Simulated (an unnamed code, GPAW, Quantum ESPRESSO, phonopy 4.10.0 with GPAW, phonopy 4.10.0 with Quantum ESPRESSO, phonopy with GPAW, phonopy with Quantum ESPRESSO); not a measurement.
## C (P6/mmm): frozen phonons in the unit cell

Wanted: relaxed cell and Γ modes of C (P6/mmm), from more than one program.

Calculated with Quantum ESPRESSO 7.5; DFT LDA, plane waves, GBRV ultrasoft pseudopotentials (first level).

## (1) The starting structure

The cell holds 2 atoms: 2 C. Cell: a = 2.460 Å, b = 2.460 Å, c = 20.000 Å, α = 90.0°, β = 90.0°, γ = 120.0°. Vacuum lies along c.

## (2) A probe with smearing

A cheap run with smearing and empty bands tells whether the crystal has a gap, which sets the smearing width and the k meshes later on.

This step: DFT LDA, scalar-relativistic, plane waves, PAW; PAW set soft_1 (unnamed code).

Contents of input.yaml:

```yaml
crystal:
  lattice:
    - [2.46, 0.0, 0.0]
    - [-1.23, 2.13042, 0.0]
    - [0.0, 0.0, 20.0]
  atoms:
    - { symbol: C, position: [0.333333, 0.666667, 0.5] }
    - { symbol: C, position: [0.666667, 0.333333, 0.5] }
kpoints:
  mp_grid: { grid: [9, 9, 1] }
hamiltonian:
  xc: lda
  pseudopotentials: { kind: paw, paw: { folder: soft_1 }, xc_functional: pbe }
scf:
  occupations: { method: gaussian, width: 0.1 }
output:
  forces: true
  stress: true
  eigenvalues: true
```

The run is started by

```bash
dft run input.yaml --threads 2 --pin off --max-ram 5120MiB --backend cpu --events-out ev --progress --plain --runs-dir out
```

Numbers of over 12 decimals in the logs are rounded to 6 here.

The log of the run:

```text
Warning: the atoms were moved onto the symmetric positions of the space group found under crystal.symmetry.tolerance 1.0e-5 (fractional; no operation is sought that the atoms, as they stand in a round, miss by more than twice it, and no atom is moved by as much as it), and the run uses the moved positions. Before a round's move an operation carried an atom to 2.46e-6 Å from where it should land, the largest such dist [...]
Engine: dft, aarch64-unknown-linux-gnu
Pseudopotentials: kind: paw
Pseudopotential: C, paw, valence charge 4, recommended cutoff 420 eV (normal), soft_1/C.paw
Functional definition: SPW92
  exchange = slater_x
  correlation = pw_c
Crystal: 2 atoms, lattice volume = 104.817 Å³
Basis set: ecut = 420 eV, 1981 PW (Γ)
Bands: 8, of which v1, the nominal top of the filled ones, is band 4 counted from 1 (3 counted from 0)
Symmetry: 24 space group operations
[...]
E_ewald      = 1302.398437
  E_core_change = 0.125665  (= ΣΔE_core)
  E_smearing   = -0.002786  (= −TS)
  E_closure    = -0.000000  (closes the sum)
  Σ components = -485.907078   (vs F -485.907078, Δ=0.00e0)
--- Forces (eV/Å), atoms counted from 1 ---
  atom   1  C     -0.00000000     0.00000000     0.00000000
  atom   2  C      0.00000000    -0.00000000     0.00000000
  max |Σ_I F_I| component: 3.70e-17 eV/Å
--- Stress (GPa, compression-positive) ---
       -1.315629       0.000000       0.000000
        0.000000      -1.315629       0.000000
        0.000000       0.000000       0.002400
  P = ⅓ Tr σ = -0.8763 GPa (-8.763 kbar)
--- Band table (eV; the first three rows and the last of 12) ---
  k-point 0: bands = ["-21.9873", "-10.3168", "-5.6513", "-5.6513", "0.7664", "1.7057", "1.9707", "2.8914"]
  k-point 1: bands = ["-21.6968", "-9.9657", "-6.7451", "-6.2281", "1.1613", "2.1075", "2.3786", "3.2944"]
  k-point 2: bands = ["-20.8307", "-9.2602", "-8.9304", "-7.3915", "2.3448", "3.3041", "3.6023", "4.4913"]
  k-point 11: bands = ["-15.0389", "-15.0389", "-13.2743", "-2.6246", "-2.6246", "7.7724", "10.2796", "10.2796"]
[key lines of the parts left out:]
SCF converged after 6 iterations
Free energy (F): -485.907078 eV
Fermi energy:    -2.624613 eV
```

Run time: 1.1 s. Hardware: 2 threads of Arm Neoverse V1, shared host; peak memory 0.26 GiB; 1.5 s of CPU time.

Numbers from this step:

```yaml
gap_on_the_k_mesh: 3.12e-11 eV
area_per_atom: 2.62 Å²
```

No gap opens on this mesh, so smearing is kept.

## (3) The level's own cell, Quantum ESPRESSO LDA

A level has its own equilibrium cell, which is sought here; levels that aren't relaxed below take the first one's cell. Plane waves with GBRV ultrasoft potentials: the basis doesn't move with the atoms and converges with the cutoff.

This step: DFT LDA, plane waves, GBRV ultrasoft pseudopotentials (Quantum ESPRESSO 7.5).

Contents of relax.py:

```python
import os
import numpy as np
from ase.io import read, write
from ase.calculators.espresso import Espresso, EspressoProfile
from ase.constraints import FixSymmetry
from ase.optimize import BFGS
from ase.filters import FrechetCellFilter

def calculator(label):
    return Espresso(profile=EspressoProfile(command='mpirun -n 2 pw.x -nk 2', pseudo_dir=os.path.abspath('pseudo')), directory=label,
                    pseudopotentials={'C': 'C.upf'}, kpts=(21, 21, 1),
                    input_data=dict(ecutwfc=61.0, ecutrho=366.0, occupations='smearing', smearing='fd', degauss=0.00735, conv_thr=1e-10,
                                    mixing_beta=0.7, electron_maxstep=200, tprnfor=True, tstress=True))

atoms = read('POSCAR')
atoms.set_constraint(FixSymmetry(atoms, symprec=1e-3))
atoms.calc = calculator('relax')
opt = BFGS(FrechetCellFilter(atoms, mask=[1, 1, 0, 0, 0, 1]), trajectory='relax.traj')
if not opt.run(fmax=0.002, steps=80):
    raise RuntimeError('relaxation not converged')
print('cell', atoms.cell.cellpar().round(4), 'volume per atom', round(atoms.get_volume() / len(atoms), 4))
```

Contents of POSCAR:

```
C 
 1.0000000000000000
     2.4600000000000000    0.0000000000000000    0.0000000000000000
    -1.2300000000000000    2.1304200000000000    0.0000000000000000
     0.0000000000000000    0.0000000000000000   20.0000000000000000
 C  
   2
Direct
  0.3333329999999999  0.6666669999999999  0.5000000000000000
  0.6666670000000000  0.3333330000000000  0.5000000000000000
```

The run is started by

```bash
python relax.py
```

The log of the run:

```text
[clock times left out]
Step          Energy          fmax
BFGS:    0     -313.649209        0.446449
BFGS:    1     -313.653461        0.229790
BFGS:    2     -313.654935        0.003514
BFGS:    3     -313.654936        0.000047
cell [  2.444   2.444  20.     90.     90.    120.   ] volume per atom 51.7294
```

Step by step:

```
step  energy less that of the first step (eV)  volume (Å³)
   1                                   0.0000       104.82
   2                                  -0.0043       104.15
   3                                  -0.0057       103.45
   4                                  -0.0057       103.46
```

```
cell as run  before  after  change
      a (Å)   2.460  2.444  -0.6 %
      b (Å)   2.460  2.444  -0.6 %
```

The relaxed structure:

```
C
1.0
     2.44401    0.00000    0.00000
    -1.22201    2.11658    0.00000
     0.00000    0.00000   20.00000
C
2
Direct
  0.33333 0.66667 0.50000
  0.66667 0.33333 0.50000
```

Numbers from this step:

```
area per atom : 2.586 Å²
```

The cutoff is raised for this step, since the stress converges more slowly than the forces and a low one would shrink the cell.

## (4) Forces on displaced atoms, Quantum ESPRESSO LDA (own cell)

At the zone centre all cells move alike, so single atoms of the unit cell are moved, by 0.02 Å along the few directions that symmetry leaves unlike. In this tall cell the chosen directions point almost along c, so the in-plane shifts are only some thousandths of an Å and the in-plane and shear modes carry more noise.

Contents of forces.py:

```python
import os
import numpy as np
from ase.io import read, write
from ase.calculators.espresso import Espresso, EspressoProfile
from glob import glob

def calculator(label):
    return Espresso(profile=EspressoProfile(command='mpirun -n 2 pw.x -nk 2', pseudo_dir=os.path.abspath('pseudo')), directory=label,
                    pseudopotentials={'C': 'C.upf'}, kpts=(21, 21, 1),
                    input_data=dict(ecutwfc=45.0, ecutrho=270.0, occupations='smearing', smearing='fd', degauss=0.00735, conv_thr=1e-10,
                                    mixing_beta=0.7, electron_maxstep=200, tprnfor=True, tstress=False))

forces = []
for name in sorted(glob('POSCAR-*')):
    atoms = read(name, format='vasp')
    atoms.calc = calculator(name.replace('POSCAR', 'disp'))
    forces.append(atoms.get_forces())
    print(name, 'energy', round(atoms.get_potential_energy(), 6), 'eV  largest force', round(float(abs(forces[-1]).max()), 5), 'eV/A', flush=True)
np.save('forces.npy', np.array(forces))
```

Contents of POSCAR:

```
C 
 1.0000000000000000
     2.4440114733603013    0.0000000000000000    0.0000000000000000
    -1.2220057116801508    2.1165760375044118    0.0000000000000000
     0.0000000000000000    0.0000000000000000   20.0000000000000000
 C  
   2
Direct
  0.3333333333333333  0.6666666666666666  0.5000000000000000
  0.6666666666666666  0.3333333333333333  0.5000000000000000
```

Contents of displace.py:

```python
import phonopy
from phonopy.interface.calculator import read_crystal_structure, write_supercells_with_displacements

cell, info = read_crystal_structure('POSCAR', interface_mode='vasp')
ph = phonopy.Phonopy(cell, supercell_matrix=[1, 1, 1], primitive_matrix='P')
ph.generate_displacements(distance=0.02)
write_supercells_with_displacements('vasp', ph.supercell, ph.supercells_with_displacements)
ph.save('phonopy_disp.yaml')
print(len(ph.supercells_with_displacements), 'displaced supercells of', len(ph.supercell), 'atoms')
```

The run is started by

```bash
python displace.py
python forces.py
```

The log of the run:

```text
POSCAR-001 energy -313.647382 eV  largest force 0.35512 eV/A
```

The largest force component is 0.36 eV/Å. The forces are taken at 45 Ry, well under the cutoff of the relaxation, so they carry a larger basis error.

## (5) From forces to phonons, Quantum ESPRESSO LDA (own cell)

Forces over shifts give the constants, symmetry fills in the rest, and the drift of the forces is removed so that the acoustic modes vanish at Γ.

Contents of phonons.py:

```python
import numpy as np
import phonopy

ph = phonopy.load('phonopy_disp.yaml', produce_fc=False, is_nac=False)
f = np.load('forces.npy')
ph.forces = f - f.mean(axis=1, keepdims=True)
ph.produce_force_constants()
ph.symmetrize_force_constants()
ph.run_qpoints([[0, 0, 0]])
print('THz', np.round(ph.qpoints.frequencies[0], 3))
ph.set_irreps([0, 0, 0], degeneracy_tolerance=0.05)
ph.show_irreps()
```

The run is started by

```bash
python phonons.py
```

The log of the run:

```text
THz [-0.    -0.     0.    26.981 47.517 47.517]

-------------------------------
  Irreducible representations
-------------------------------
q-point: [0. 0. 0.]
Point group: 6/mmm
Point group at q-point: 6/mmm

Original rotation matrices:

     1         2         3         4         5         6
 --------  --------  --------  --------  --------  --------
  1  0  0  -1  0  0   1 -1  0  -1  1  0   0 -1  0   0  1  0
  0  1  0   0 -1  0   1  0  0  -1  0  0   1 -1  0  -1  1  0
  0  0  1   0  0 -1   0  0  1   0  0 -1   0  0  1   0  0 -1

     7         8         9        10        11        12
 --------  --------  --------  --------  --------  --------
 -1  0  0   1  0  0  -1  1  0   1 -1  0   0  1  0   0 -1  0
  0 -1  0   0  1  0  -1  0  0   1  0  0  -1  1  0   1 -1  0
  0  0  1   0  0 -1   0  0  1   0  0 -1   0  0  1   0  0 -1

    13        14        15        16        17        18
 --------  --------  --------  --------  --------  --------
  0 -1  0   0  1  0  -1  0  0   1  0  0  -1  1  0   1 -1  0
 -1  0  0   1  0  0  -1  1  0   1 -1  0   0  1  0   0 -1  0
  0  0 -1   0  0  1   0  0 -1   0  0  1   0  0 -1   0  0  1

    19        20        21        22        23        24
 --------  --------  --------  --------  --------  --------
  0  1  0   0 -1  0   1  0  0  -1  0  0   1 -1  0  -1  1  0
  1  0  0  -1  0  0   1 -1  0  -1  1  0   0 -1  0   0  1  0
  0  0 -1   0  0  1   0  0 -1   0  0  1   0  0 -1   0  0  1

Transformation matrix:

 1.000  0.000  0.000
 0.000  1.000  0.000
 0.000  0.000  1.000

Rotation matrices after transformation matrix:

     E         i        C6        S3        C3        S6
 --------  --------  --------  --------  --------  --------
  1  0  0  -1  0  0   1 -1  0  -1  1  0   0 -1  0   0  1  0
  0  1  0   0 -1  0   1  0  0  -1  0  0   1 -1  0  -1  1  0
  0  0  1   0  0 -1   0  0  1   0  0 -1   0  0  1   0  0 -1

    C2        sgh       C3        S6        C6        S3
 --------  --------  --------  --------  --------  --------
 -1  0  0   1  0  0  -1  1  0   1 -1  0   0  1  0   0 -1  0
  0 -1  0   0  1  0  -1  0  0   1  0  0  -1  1  0   1 -1  0
  0  0  1   0  0 -1   0  0  1   0  0 -1   0  0  1   0  0 -1

   C2''       sgv       C2'       sgd      C2''       sgv
 --------  --------  --------  --------  --------  --------
  0 -1  0   0  1  0  -1  0  0   1  0  0  -1  1  0   1 -1  0
 -1  0  0   1  0  0  -1  1  0   1 -1  0   0  1  0   0 -1  0
  0  0 -1   0  0  1   0  0 -1   0  0  1   0  0 -1   0  0  1

    C2'       sgd      C2''       sgv       C2'       sgd
 --------  --------  --------  --------  --------  --------
  0  1  0   0 -1  0   1  0  0  -1  0  0   1 -1  0  -1  1  0
  1  0  0  -1  0  0   1 -1  0  -1  1  0   0 -1  0   0  1  0
  0  0 -1   0  0  1   0  0 -1   0  0  1   0  0 -1   0  0  1

Character table:

  1 (  -0.000): Not found. Try adjusting tolerance value in IRREPS.
    ( 3,   0.0) ( 3, 180.0) ( 2,   0.0) ( 2, 180.0) ( 0,   0.0) ( 0,   0.0)
    ( 1, 180.0) ( 1,   0.0) ( 0,   0.0) ( 0,   0.0) ( 2,   0.0) ( 2, 180.0)
    ( 1, 180.0) ( 1,   0.0) ( 1, 180.0) ( 1,   0.0) ( 1, 180.0) ( 1,   0.0)
    ( 1, 180.0) ( 1,   0.0) ( 1, 180.0) ( 1,   0.0) ( 1, 180.0) ( 1,   0.0)

  4 (  26.981): B1g
    ( 1,   0.0) ( 1,   0.0) ( 1, 180.0) ( 1, 180.0) ( 1,   0.0) ( 1,   0.0)
    ( 1, 180.0) ( 1, 180.0) ( 1,   0.0) ( 1,   0.0) ( 1, 180.0) ( 1, 180.0)
    ( 1, 180.0) ( 1, 180.0) ( 1,   0.0) ( 1,   0.0) ( 1, 180.0) ( 1, 180.0)
    ( 1,   0.0) ( 1,   0.0) ( 1, 180.0) ( 1, 180.0) ( 1,   0.0) ( 1,   0.0)

  5 (  47.517): E2g
    ( 2,   0.0) ( 2,   0.0) ( 1, 180.0) ( 1, 180.0) ( 1, 180.0) ( 1, 180.0)
    ( 2,   0.0) ( 2,   0.0) ( 1, 180.0) ( 1, 180.0) ( 1, 180.0) ( 1, 180.0)
    ( 0,   0.0) ( 0,   0.0) ( 0,   0.0) ( 0,   0.0) ( 0,   0.0) ( 0,   0.0)
    ( 0,   0.0) ( 0,   0.0) ( 0,   0.0) ( 0,   0.0) ( 0,   0.0) ( 0,   0.0)
```

Worked out from the results:

| Quantity | Value |
| --- | --- |
| highest optical zone-centre mode (no LO-TO term) | 1585 cm⁻¹ |
| lowest optical zone-centre mode | 900.0 cm⁻¹ |

No LO-TO term; unit eigenvectors of the mass-weighted matrix. Modes at Γ:

```
mode  frequency (cm⁻¹)
   1               0.0
   2               0.0
   3               0.0
   4             900.0
   5            1585.0
   6            1585.0
```

Displacements in mode 4 (900.0 cm⁻¹), the largest set to 1:
```
C1   0.00  0.00  1.00
C2   0.00  0.00 -1.00
```

Displacements in mode 6 (1585.0 cm⁻¹), the largest set to 1:
```
C1   0.00  1.00  0.00
C2   0.00 -1.00  0.00
```

The lowest optical mode at Γ lies at 900 cm⁻¹.

## (6) Forces on displaced atoms, GPAW LDA

Plane waves don't move with the atoms and converge with the cutoff; the PAW setups add fixed atomic parts. In this tall cell the chosen directions point almost along c, so the in-plane shifts are only some thousandths of an Å and the in-plane and shear modes carry more noise.

This step: DFT LDA, scalar-relativistic, plane waves, GPAW PAW setups (GPAW 26.7.0).

Contents of forces.py:

```python
import os
import numpy as np
from ase.io import read, write
from gpaw import GPAW, PW, FermiDirac
from glob import glob
from ase.parallel import parprint, world

def calculator(label):
    return GPAW(mode=PW(650), xc='LDA', kpts={'size': (21, 21, 1), 'gamma': True}, occupations=FermiDirac(0.1),
                convergence={'forces': 1e-4, 'density': 1e-7}, maxiter=200, txt=label + '.txt')

forces = []
for name in sorted(glob('POSCAR-*')):
    atoms = read(name, format='vasp')
    atoms.calc = calculator(name.replace('POSCAR', 'disp'))
    forces.append(atoms.get_forces())
    parprint(name, 'energy', round(atoms.get_potential_energy(), 6), 'eV  largest force', round(float(abs(forces[-1]).max()), 5), 'eV/A', flush=True)
if world.rank == 0:
    np.save('forces.npy', np.array(forces))
```

POSCAR is that of step 4.

displace.py is that of step 4.

The run is started by

```bash
python displace.py
mpirun -n 2 gpaw python forces.py
```

The log of the run:

```text
POSCAR-001 energy -20.197594 eV  largest force 0.35157 eV/A
```

Numbers from this step:

| Item | Value |
| --- | --- |
| net force left over, by displaced cell | 5.00e-5 eV/Å |

The largest force component is 0.35 eV/Å.

## (7) Force constants by phonopy, GPAW LDA

phonons.py is that of step 5.

The run is started by

```bash
python phonons.py
```

The log of the run:

```text
THz [-0.    -0.     0.    26.845 47.709 47.709]

-------------------------------
  Irreducible representations
-------------------------------
q-point: [0. 0. 0.]
Point group: 6/mmm
Point group at q-point: 6/mmm

Original rotation matrices:

     1         2         3         4         5         6
 --------  --------  --------  --------  --------  --------
  1  0  0  -1  0  0   1 -1  0  -1  1  0   0 -1  0   0  1  0
  0  1  0   0 -1  0   1  0  0  -1  0  0   1 -1  0  -1  1  0
  0  0  1   0  0 -1   0  0  1   0  0 -1   0  0  1   0  0 -1

     7         8         9        10        11        12
 --------  --------  --------  --------  --------  --------
 -1  0  0   1  0  0  -1  1  0   1 -1  0   0  1  0   0 -1  0
  0 -1  0   0  1  0  -1  0  0   1  0  0  -1  1  0   1 -1  0
  0  0  1   0  0 -1   0  0  1   0  0 -1   0  0  1   0  0 -1

    13        14        15        16        17        18
 --------  --------  --------  --------  --------  --------
  0 -1  0   0  1  0  -1  0  0   1  0  0  -1  1  0   1 -1  0
 -1  0  0   1  0  0  -1  1  0   1 -1  0   0  1  0   0 -1  0
  0  0 -1   0  0  1   0  0 -1   0  0  1   0  0 -1   0  0  1

    19        20        21        22        23        24
 --------  --------  --------  --------  --------  --------
  0  1  0   0 -1  0   1  0  0  -1  0  0   1 -1  0  -1  1  0
  1  0  0  -1  0  0   1 -1  0  -1  1  0   0 -1  0   0  1  0
  0  0 -1   0  0  1   0  0 -1   0  0  1   0  0 -1   0  0  1

Transformation matrix:

 1.000  0.000  0.000
 0.000  1.000  0.000
 0.000  0.000  1.000

Rotation matrices after transformation matrix:

     E         i        C6        S3        C3        S6
 --------  --------  --------  --------  --------  --------
  1  0  0  -1  0  0   1 -1  0  -1  1  0   0 -1  0   0  1  0
  0  1  0   0 -1  0   1  0  0  -1  0  0   1 -1  0  -1  1  0
  0  0  1   0  0 -1   0  0  1   0  0 -1   0  0  1   0  0 -1

    C2        sgh       C3        S6        C6        S3
 --------  --------  --------  --------  --------  --------
 -1  0  0   1  0  0  -1  1  0   1 -1  0   0  1  0   0 -1  0
  0 -1  0   0  1  0  -1  0  0   1  0  0  -1  1  0   1 -1  0
  0  0  1   0  0 -1   0  0  1   0  0 -1   0  0  1   0  0 -1

   C2''       sgv       C2'       sgd      C2''       sgv
 --------  --------  --------  --------  --------  --------
  0 -1  0   0  1  0  -1  0  0   1  0  0  -1  1  0   1 -1  0
 -1  0  0   1  0  0  -1  1  0   1 -1  0   0  1  0   0 -1  0
  0  0 -1   0  0  1   0  0 -1   0  0  1   0  0 -1   0  0  1

    C2'       sgd      C2''       sgv       C2'       sgd
 --------  --------  --------  --------  --------  --------
  0  1  0   0 -1  0   1  0  0  -1  0  0   1 -1  0  -1  1  0
  1  0  0  -1  0  0   1 -1  0  -1  1  0   0 -1  0   0  1  0
  0  0 -1   0  0  1   0  0 -1   0  0  1   0  0 -1   0  0  1

Character table:

  1 (  -0.000): Not found. Try adjusting tolerance value in IRREPS.
    ( 3,   0.0) ( 3, 180.0) ( 2,   0.0) ( 2, 180.0) ( 0,   0.0) ( 0,   0.0)
    ( 1, 180.0) ( 1,   0.0) ( 0,   0.0) ( 0,   0.0) ( 2,   0.0) ( 2, 180.0)
    ( 1, 180.0) ( 1,   0.0) ( 1, 180.0) ( 1,   0.0) ( 1, 180.0) ( 1,   0.0)
    ( 1, 180.0) ( 1,   0.0) ( 1, 180.0) ( 1,   0.0) ( 1, 180.0) ( 1,   0.0)

  4 (  26.845): B1g
    ( 1,   0.0) ( 1,   0.0) ( 1, 180.0) ( 1, 180.0) ( 1,   0.0) ( 1,   0.0)
    ( 1, 180.0) ( 1, 180.0) ( 1,   0.0) ( 1,   0.0) ( 1, 180.0) ( 1, 180.0)
    ( 1, 180.0) ( 1, 180.0) ( 1,   0.0) ( 1,   0.0) ( 1, 180.0) ( 1, 180.0)
    ( 1,   0.0) ( 1,   0.0) ( 1, 180.0) ( 1, 180.0) ( 1,   0.0) ( 1,   0.0)

  5 (  47.709): E2g
    ( 2,   0.0) ( 2,   0.0) ( 1, 180.0) ( 1, 180.0) ( 1, 180.0) ( 1, 180.0)
    ( 2,   0.0) ( 2,   0.0) ( 1, 180.0) ( 1, 180.0) ( 1, 180.0) ( 1, 180.0)
    ( 0,   0.0) ( 0,   0.0) ( 0,   0.0) ( 0,   0.0) ( 0,   0.0) ( 0,   0.0)
    ( 0,   0.0) ( 0,   0.0) ( 0,   0.0) ( 0,   0.0) ( 0,   0.0) ( 0,   0.0)
```

Worked out from the results:

| Quantity | Value |
| --- | --- |
| highest optical zone-centre mode (no LO-TO term) | 1591 cm⁻¹ |
| lowest optical zone-centre mode | 895.5 cm⁻¹ |

No LO-TO term; unit eigenvectors of the mass-weighted matrix. Modes at Γ:

```
mode  frequency (cm⁻¹)
   1               0.0
   2               0.0
   3               0.0
   4             895.5
   5            1591.4
   6            1591.4
```

The highest optical mode goes from 1585 cm⁻¹ in the first level to 1591 cm⁻¹ in the same cell.

## (8) The two compared: Quantum ESPRESSO LDA GBRV ultrasoft 45 (own cell) and GPAW LDA 650

Modes are matched by rank at each shared wavevector, so modes of unlike symmetry can be paired where their order differs.

Worked out from the results:

```yaml
root_mean_square_difference: 5.84 cm⁻¹
largest_difference: 6.39 cm⁻¹
```

Mode numbers are those of the first run; the acoustic modes at Γ are left out. Frequencies side by side, by row:

```
q (reciprocal lattice)  mode  Quantum ESPRESSO LDA GBRV ultrasoft 45 (own cell) (cm⁻¹)  GPAW LDA 650 (cm⁻¹)
                 0 0 0     4                                                       900                895.5
                 0 0 0     5                                                      1585                 1591
                 0 0 0     6                                                      1585                 1591
```

The largest difference on the solved modes is 6.4 cm⁻¹, 0.40 % of the first level's highest frequency, between 1585 and 1591 cm⁻¹ as paired by rank.

(Part 1 of 2 ends here.)

[Host names and launcher messages were left out of these logs when they were recorded.]

[Logs are printed without paths, hosts, clocks, repeated set-up lines and the standing remarks that a program may print on its own settings, such as how far it seeks lower states.]

[Hosts, paths, dates, database ids (printed as entryN), source tags and the programs' standing remarks are cut or masked in the printed files.]
